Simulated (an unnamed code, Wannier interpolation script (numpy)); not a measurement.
**1T TiBr2 monolayer: intrinsic Hall effects**

Wanted: a Wannier model of 1T TiBr2 monolayer with spin–orbit coupling, checked against the run, and its Hall response.

Calculated with the unnamed code; PBE, plane waves, spinors with spin–orbit coupling; Wannier interpolation.

This is a report of a sequence of runs, with most program output left out.

**1. Set-up**

The cell holds 3 atoms: 1 Ti and 2 Br. Its edges and angles: a = 3.842 Å, b = 3.842 Å, c = 16.230 Å, α = 90.0°, β = 90.0°, γ = 120.0°. own sheet built from covalent radii, 13 A of vacuum; start for a relaxation. Vacuum lies along c.

 

**2. Coarse relaxation**

The built sheet is only a guess, so atoms and in-plane cell are relaxed first, cheaply: no spin–orbit coupling and a coarse mesh. The height of the cell is held.

input.yaml reads:

```yaml
crystal:
  lattice:
    - [3.8416, 0.0, 0.0]
    - [-1.9208, 3.326923, 0.0]
    - [0.0, 0.0, 16.23]
  atoms:
    - { symbol: Ti, position: [0.0, 0.0, 0.5], spin: 1.0 }
    - { symbol: Br, position: [0.33333333, 0.66666667, 0.5995455] }
    - { symbol: Br, position: [0.66666667, 0.33333333, 0.4004545] }
magnetization:
  spin_polarized: true
kpoints:
  mp_grid: { grid: [5, 5, 1] }
scf:
  occupations: { method: fermi_dirac, width: 0.05 }
  max_iter: 100
  lower_state_search: "off"
hamiltonian:
  xc: pbe
  pseudopotentials: { kind: paw, paw: { folder: soft_1 } }
relax:
  adjacent_minimum: "off"
  f_tol: 0.05
  max_steps: 40
  cell: { fix: [c, alpha, beta] }
```

On the command line:

```bash
dft run input.yaml --threads 4 --pin off --max-ram 10240MiB --backend cpu --events-out ev --progress --plain --runs-dir out
```

Run time: 6.6 s. Hardware: 4 threads of Arm Neoverse V1, shared host; peak memory 0.46 GiB.

Step by step:

```csv
step,energy less that of the first step (eV),largest force component (eV/Å),pressure (GPa),volume (Å³)
1,0.0000,0.3683,-1.04,207.43
2,-0.0288,0.2798,0.30,201.85
3,-0.0456,0.0104,-0.12,199.54
4,-0.0479,0.0153,-0.06,196.64
5,-0.0480,0.0010,-0.01,196.01
6*,-0.0476,0.0008,0.00,196.01
```

Relaxation steps marked * repeat the geometry before them on a plane-wave basis chosen anew for their cell, so energy and pressure can jump there.

Forces are held to the 12 operations that the run works with; a distortion that breaks them can't arise in this run.

```csv
cell as run,before,after,change
a (Å),3.842,3.734,-2.8 %
b (Å),3.842,3.734,-2.8 %
```

The atoms that moved most (Å, along periodic axes as changes of fractional coordinates times the final cell, across vacuum about the mean position):

```csv
atom,dx,dy,dz,length
Br2,0.000,0.000,-0.016,0.016
Br3,0.000,0.000,0.016,0.016
```

The relaxed structure:

```cif
data_structure
_symmetry_space_group_name_H-M 'P 1'
_symmetry_Int_Tables_number 1
_cell_length_a 3.7344
_cell_length_b 3.7344
_cell_length_c 16.2300
_cell_angle_alpha 90.000
_cell_angle_beta 90.000
_cell_angle_gamma 120.000
_cell_volume 196.01
loop_
_atom_site_label
_atom_site_type_symbol
_atom_site_fract_x
_atom_site_fract_y
_atom_site_fract_z
_atom_site_occupancy
Ti1 Ti 0.00000 0.00000 0.50000 1
Br2 Br 0.33333 0.66667 0.59856 1
Br3 Br 0.66667 0.33333 0.40144 1
```

**3. Relaxation**

A finer mesh and a tighter force limit carry the relaxation on; a new start also renews the basis for the changed cell.

input.yaml, the sections that differ from step 2:

```yaml
crystal:
  lattice:
    - [3.7343800578, 0.0, 0.0]
    - [-1.8671900289, 3.2340679974, 0.0]
    - [0.0, 0.0, 16.23]
  atoms:
    - { symbol: Ti, position: [0.0, 0.0, 0.5], spin: 1.0 }
    - { symbol: Br, position: [0.3333333333, 0.6666666667, 0.5985593257] }
    - { symbol: Br, position: [0.6666666667, 0.3333333333, 0.4014406743] }
kpoints:
  mp_grid: { grid: [7, 7, 1] }
relax:
  adjacent_minimum: "off"
  f_tol: 0.01
  max_steps: 60
  cell: { fix: [c, alpha, beta] }
# magnetization, scf, hamiltonian: as in step 2
```

Run time: 4.6 s. Hardware: 4 threads; peak memory 0.47 GiB.

Little changed from the start: no atom moved by 0.005 Å and no cell edge by 0.1 %.

The relaxations use PAW potentials, the runs below norm-conserving ones.

**4. The state with spin–orbit coupling**

Anomalous and spin Hall currents need spin–orbit coupling here, so the states are spinors from the start. The run fixes the density and the energy scale for the windows of the Wannier step. With the coupling on, the direction of the moments lowers the symmetry and decides which components may be finite. A path through the zone is solved too, as a test for the model.

Starting order: parallel moments, majority spin along (0.00, 0.00, 1.00).

input.yaml reads:

```yaml
crystal:
  lattice:
    - [3.7368082711, 0.0, 0.0]
    - [-1.8684041355, 3.2361708918, 0.0]
    - [0.0, 0.0, 16.23]
  atoms:
    - { symbol: Ti, position: [0.0, 0.0, 0.5], spin: 1.0, spin_axis: [0.0, 0.0, 1.0] }
    - { symbol: Br, position: [0.3333333333, 0.6666666667, 0.5983355678] }
    - { symbol: Br, position: [0.6666666667, 0.3333333333, 0.4016644322] }
kpoints:
  mp_grid: { grid: [7, 7, 1] }
  band_path:
    path:
      - [0.0, 0.0, 0.0]
      - [0.5, 0.0, 0.0]
      - [0.3333333333, 0.3333333333, 0.0]
      - [0.0, 0.0, 0.0]
    npoints: 15
scf:
  occupations: { method: fermi_dirac, width: 0.05 }
  n_extra_bands: 12
  max_iter: 120
  lower_state_search: "off"
hamiltonian:
  xc: pbe
  pseudopotentials: { kind: nc_fr }
magnetization:
  noncollinear: true
  spin_orbit: true
basis:
  ecutwfc: 910.0
output:
  write_bands: true
  eigenvalues: true
checkpoint:
  write: ck
```

Elapsed: 61 s, on 4 threads; peak memory 1.9 GiB; 3.9 min of CPU time.

Read from the output:

| Quantity | Value |
| --- | --- |
| Fermi energy | 0.7216 eV |
| magnetization | 1.999 μB |

Spin moment about the atom, smooth weight 0.5 Å wide by atom:

```csv
atom,x (μB),y (μB),z (μB),size
Ti1,0.00,0.00,1.41,1.41
Br2,0.00,0.00,0.03,0.03
Br3,0.00,0.00,0.03,0.03
```

The run ends ferromagnetic, in the typed pattern.

The cutoff lies under the one recommended for these potentials, to save time; total energies need not be converged at it.

**5. Topological invariants**

The run restarts from the converged density, follows the filled states over planes of the zone, and reads parities where the symmetry of the state allows it.

input.yaml, the sections that differ from step 4:

```yaml
kpoints:
  mp_grid: { grid: [7, 7, 1] }
checkpoint:
  read: ck
output:
  topological_invariants: true
# crystal, scf, hamiltonian, magnetization, basis: as in step 4
```

Run time: 61 s. Hardware: 4 threads; peak memory 1.8 GiB; 3.8 min of CPU time.

Planes of the zone:

```csv
normal,place,result
b3,centre,bands touch or are unresolved
```

The lowest 26 bands and the next ones touch, or come too close for this mesh to tell, so no index of the whole zone is read.

**6. The Wannier set**

The dense sums are done on a tight-binding model made from this coarse mesh. The frozen window covers the Fermi energy, where the model has to be best; the outer window reaches high to give the trial orbitals states to project on.

Trial orbitals: Ti 4s, Ti 3d, Br 4s and Br 4p (28 spinor functions). The windows are counted from the Fermi energy of the run before: outer to 10.2 eV above it, frozen to 1.9 eV.

input.yaml, as its differences from that of step 5:

```diff
@@ -26,3 +26,12 @@
   read: ck
+  post_process_only: true
 output:
-  topological_invariants: true
+  wannier:
+    kmesh: [4, 4, 1]
+    projections:
+      - { species: Ti, l: s, shell: 4 }
+      - { species: Ti, l: d, shell: 3 }
+      - { species: Br, l: s, shell: 4 }
+      - { species: Br, l: p, shell: 4 }
+    seedname: w
+    disentanglement: { window: [-16.64, 10.87], frozen_window: [-16.64, 2.64] }
```

Elapsed: 89 s, on 4 threads; peak memory 2.2 GiB; 5.8 min of CPU time.

The run warns that some states missed the solver's threshold; the test on the path below shows whether that reached the model.

The run wrote the overlaps, projections and energies for the next step.

**7. Interpolation on dense meshes**

The Berry curvature peaks sharply where spin–orbit coupling splits states near the Fermi energy, so the sum is repeated on finer meshes, and a temperature smooths the occupation step.

A script picks the subspace from the projections, lowers the spread by a short descent, and takes spin and orbital operators from the orthonormalised projections. Pairs of states closer than 0.02 eV are damped in the spin and orbital sums (the key broadening serves the optics alone). Meshes are rounded to multiples of the Wannier mesh, and the results are averaged over the point group, which imposes its zeros and equalities. The tops of the windows are set anew from the energies on the Wannier mesh. The cell holds 16.2 Å along the normal, vacuum included. Logs give S/cm of that cell; tables and results give the sheet's conductance, and components with a current or field along the normal have no meaning. The axis is that of the majority spin, which the programs print as a positive magnetization.

berry.in reads:

```
seed = w
model = projections
fermi_energy = 0.72160
temperature = 300
threads = 4
electrons = 18
moments = -0.000 0.000 1.412  0.000 0.000 0.029  0.000 0.000 0.029
meshes = 52 52 1  108 108 1  160 160 1
reduce_mesh = true
outer_window = -16.64 10.80
frozen_window = -16.64 2.89
subspace_iterations = 15
spread_steps = 150
start = atomic
broadening = 0.1
plane = -0.5 -0.5 -0.0  1 0 0  0 1 0
plane_points = 61
node_window = 0.2
node_mesh = 14
tight_binding_limit = true
bands_file = bands.tsv
path = 0 0 0  0.5 -0 0  0.33333333 0.33333333 0  0 0 0
check_window = 1.5
```

On the command line:

```bash
python berry.py berry.in
```

It took 8.5 s on 4 threads; peak memory 0.14 GiB.

The model follows the run's bands within 1.5 eV of the Fermi energy to 8.8 meV r.m.s. and 57 meV at worst, inside the 50 and 400 meV that were set as limits.

Wannier model against the run's bands. Electronic bands along the path, in eV, zero at the Fermi level of the self-consistent run; # counts the bands kept:

```csv
point,#10,#11,#12,#13,#14,#15,#16,#17
Γ,-3.20,-3.18,-0.66,-0.66,-0.52,1.11,1.19,1.19
0.53 of the way,-3.91,-3.83,-0.99,-0.14,-0.02,0.66,1.14,1.33
M,-4.25,-4.19,-1.26,0.15,0.28,0.32,1.46,1.81
0.53 of the way,-4.60,-4.57,-0.75,0.07,0.16,0.86,1.32,1.74
K,-4.70,-4.65,-0.15,-0.14,-0.09,1.47,1.48,1.66
0.53 of the way,-4.03,-3.98,-0.59,-0.55,0.09,1.11,1.14,1.16
Γ,-3.20,-3.18,-0.66,-0.66,-0.52,1.11,1.19,1.19
```

The same for DFT:

```csv
point,#10,#11,#12,#13,#14,#15,#16,#17
Γ,-3.20,-3.18,-0.66,-0.66,-0.52,1.11,1.19,1.19
M,-4.25,-4.19,-1.26,0.15,0.28,0.32,1.46,1.81
K,-4.70,-4.66,-0.16,-0.13,-0.09,1.46,1.48,1.63
Γ,-3.20,-3.18,-0.66,-0.66,-0.52,1.11,1.19,1.19
```

On the meshes from coarse to fine the Hall conductance at 300 K reads 0.516, 0.486 and 0.486 e²/h. The last step changes it by under 1 %, so at the Fermi energy the sum has settled for this model.

On the meshes from coarse to fine the spin Hall component z:xy at 300 K reads -0.234, -0.225 and -0.224 (hbar/e) e²/h. The last step changes it by under 1 %, so at the Fermi energy the sum has settled for this model.

T = 300 K, mesh [160, 160, 1]. Anomalous Hall conductivity, xy against shift of the Fermi energy, zero at the neutral filling:

shift of the Fermi energy (eV), anomalous Hall conductivity, xy (e²/h) and a bar from the least value:
```
    -1.50      0.000 ######
    -1.40      0.000 ######
    -1.30      0.000 ######
    -1.20      0.001 ######
    -1.10      0.003 ######
    -1.00      0.005 ######
    -0.90      0.006 ######
    -0.80      0.007 ######
    -0.65     -0.173 
    -0.55     -0.084 ###
    -0.45      0.084 ########
    -0.35      0.119 #########
    -0.25      0.160 ###########
    -0.15      0.132 ##########
    -0.05      0.538 ######################
     0.00      0.486 #####################
     0.05      0.371 #################
     0.15      0.186 ############
     0.25      0.052 #######
     0.35     -0.001 ######
     0.45     -0.002 ######
     0.55     -0.002 ######
     0.65     -0.002 ######
     0.80     -0.003 ######
     0.90     -0.003 ######
     1.00      0.000 ######
     1.10      0.035 #######
     1.20      0.478 #####################
     1.30      0.780 ##############################
     1.40      0.599 ########################
     1.50     -0.185
```

T = 300 K, mesh [160, 160, 1]. Table of spin Hall conductivity, z:xy by shift of the Fermi energy, zero at the neutral filling:

```csv
shift of the Fermi energy (eV),"spin Hall conductivity, z:xy ((hbar/e) e²/h)"
-1.50,0.002
-1.40,0.002
-1.30,0.002
-1.20,0.002
-1.10,0
-1.00,0
-0.90,-0.001
-0.80,-0.002
-0.65,0.029
-0.55,0
-0.45,-0.041
-0.35,-0.059
-0.25,-0.08
-0.15,-0.083
-0.05,-0.243
0.00,-0.224
0.05,-0.177
0.15,-0.093
0.25,-0.022
0.35,0.002
0.45,0
0.55,-0.002
0.65,-0.002
0.80,-0.003
0.90,-0.003
1.00,0.005
1.10,0.061
1.20,0.108
1.30,0.297
1.40,-0.055
1.50,-0.001
```

Sign(Ω) log10(1 + |Ω|/Å²), Ω along z of the filled states over k along [1.0, 0.0, 0.0] and k along [0.0, 1.0, 0.0].

Ten even steps from '0' (-1.33) to '9' (0.02), each cell a mean:
```
999999999999999999998999889999
999999999999999999998688769999
999999999999999999999615517899
999999999999999999998627971588
999998889999998899999887795789
999999899999999999999998701789
999999999999999999999999858689
899999999999999999999999989998
999999999999999999999999999999
999999999999999999999999999999
999999899999999999999998999999
999999999999999999999998899999
999999999999999999999999999999
999999999999999999999999999999
899989999999999999999999999998
986858999999999999999999999999
987107899999999999999999999999
987597788999998899999999999999
885179726889999999999999999999
998715516999999999999999999999
999967886899999999999999999999
999988999899999999999999999999
```
Columns: k along [1.0, 0.0, 0.0] from -0.5 to 0.5; rows upwards: k along [0.0, 1.0, 0.0] from -0.5 to 0.5.

**8. Size in conductance quanta**

The log gives 116.1 S/cm for a cell 16.23 Å high. A sheet's conductance is that value times the height: 116.1 S/cm × 16.23×10⁻⁸ cm = 1.884×10⁻⁵ S. One quantum is e²/h = 3.874×10⁻⁵ S, so the sheet carries 0.486 e²/h, whatever the vacuum.

**9. Outcome**

```yaml
state: ferromagnetic
anomalous_hall_conductivity_at_300_k_sigma_xy: 0.486 e²/h
anomalous_nernst_conductivity_at_300_k: 0.49 nA/K, in doubt
spin_hall_conductivity_z_xy_spin_current_field_at_300_k: -0.224 (hbar/e) e²/h
wannier_functions: 28, miss along the path 8.8 meV r.m.s. near the Fermi energy
```

**Reading.** At 300 K the intrinsic Hall conductivity of the sheet is 0.486 e²/h. The spin Hall conductivity z:xy is -0.224 (hbar/e) e²/h. Within ±1.0 eV this spin Hall component is largest in size, about -0.24, with the Fermi energy shifted by -0.05 eV, and it changes sign in that range; away from zero shift the mesh wasn't checked. In doubt: the Nernst value (not checked against a second model). A shift of the Fermi energy by ±0.1 eV moves the largest component between 0.271 and 0.538 e²/h, so doping, disorder or another functional can change it much. Leaving out the off-diagonal position elements (the tight-binding limit) moves the Hall vector by 0.12 %. The curvature is concentrated in small spots (up to 424 Å² on the map), which is why the sums need dense meshes. In the results only the spin Hall component with the spin along the moments is given; where spin–orbit splittings are small, it also hangs on the damping of close pairs (0.02 eV here). Only the intrinsic part is computed; wherever there are carriers, scattering adds side-jump and skew parts of either sign. The typed magnetic state was kept; it was not shown to be the lowest, and a real sample may order otherwise. Without a Hubbard U, semilocal functionals describe the d shells of such compounds poorly.

[Logs and program files are shortened in this print: banners, set-up blocks, solver, clock and traceback lines can be left out without a mark of their own.]

[Logs are printed without paths, hosts, clocks, repeated set-up lines and the standing remarks that a program may print on its own settings, such as how far it seeks lower states.]

[Hosts, paths, dates, database ids (printed as entryN), source tags and the programs' standing remarks are cut or masked in the printed files.]

[Where a cell is said to come from a database of computed structures, the database is the Materials Project.]

[Lattice constants of own cells that a recipe calls measured were typed without a cited source.]
